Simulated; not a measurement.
# Static equation of state of antifluorite-type Li2S, displaced supercell (96 atoms)

The cell holds 96 atoms: 32 S and 64 Li. Its edges and angles: a = 11.417 Å, b = 11.417 Å, c = 11.417 Å, α = 90.0°, β = 90.0°, γ = 90.0°. It derives from Li2S (antifluorite-type), repeated 2×2×2. The starting structure: Antifluorite-type Li2S (a = 5.71 Å), 2 x 2 x 2 conventional cells; every coordinate displaced by a Gaussian of 0.09 Å.

Calculated with an electronic-structure code: Kohn-Sham DFT, PBE, PAW (set soft_2), plane waves; cutoff 420 eV, Γ point, fermi-dirac smearing of 0.05 eV. Cell and atoms were relaxed first, to V0 = 15.502 Å³ an atom at a residual P0 = -0.002 GPa. The cell was then scaled evenly, and the atoms were relaxed at each volume.

| volume (Å³/atom) | pressure (GPa) |
| --- | --- |
| 13.952 | ? |
| 14.572 | 2.838 |
| 15.037 | 1.313 |
| 15.967 | -1.138 |
| 16.432 | -2.121 |

Task: Fit the third-order Birch–Murnaghan equation to the rows given and extrapolate to the withheld row.

**Working.**

Take the Eulerian strain f = ½[(V0/V)^(2/3) − 1] and the normalised pressure F = (P − P0) / [3f(1 + 2f)^(5/2)]. The third-order Birch–Murnaghan equation is then the line F = B0 + (3/2)B0(B′ − 4) f, so u = f and v = F.

```
      u = f  v = F (GPa)
  0.0210567      40.5510
  0.0102567      40.6277
-0.00975668      40.7867
 -0.0190505      40.8543
```

With n = 4: mean u = 6.2656e-4, mean v = 40.7049, Σ(u − ū)² = 0.0010051, Σ(u − ū)(v − v̄) = -0.0076773. Slope b = -0.0076773 / 0.0010051 = -7.6381; intercept a = v̄ − b ū = 40.710.

So B0 = a = 40.7 GPa and B′ = 4 + 2b/(3a) = 3.87. At the withheld volume f = 0.03638, F = a + b f = 40.43 GPa, and P = P0 + 3f(1 + 2f)^(5/2) F.

Prediction at 13.952: 5.258 GPa. The run gave 5.258 GPa, so the fit is high by 6.0e-4 GPa (0.011 % of the value).

B′ = 3.9 lies in the range of 3 to 6 that is common for dense crystals. Among the rows given, the largest miss of the fit is at 14.572, by 1.5e-4 GPa (0.0020 % of the range of the table).

Limits: Static cells at zero temperature; the cell shape is held. The program notes that the SCF threshold of these relaxations is loose for the stress. Only the Γ point is sampled, in a cell whose shortest periodic width is 11 Å.

Wall times in the study that this comes from, which may hold more runs than are used here (PBE, Li2S, 96 atoms, k-mesh 1×1×1, cutoff 420 eV), all on 4 threads of Intel Xeon 6975P-C (Granite Rapids), shared host:

| run | runs | wall time |
| --- | --- | --- |
| SCF and DOS | 1 | 8 s |
| relaxation of atoms | 5 | 9.3 to 12 s each |

[Logs are printed without paths, hosts, clocks, repeated set-up lines and the standing remarks that a program may print on its own settings, such as how far it seeks lower states.]

[Hosts, paths, dates, database ids (printed as entryN), source tags and the programs' standing remarks are cut or masked in the printed files.]
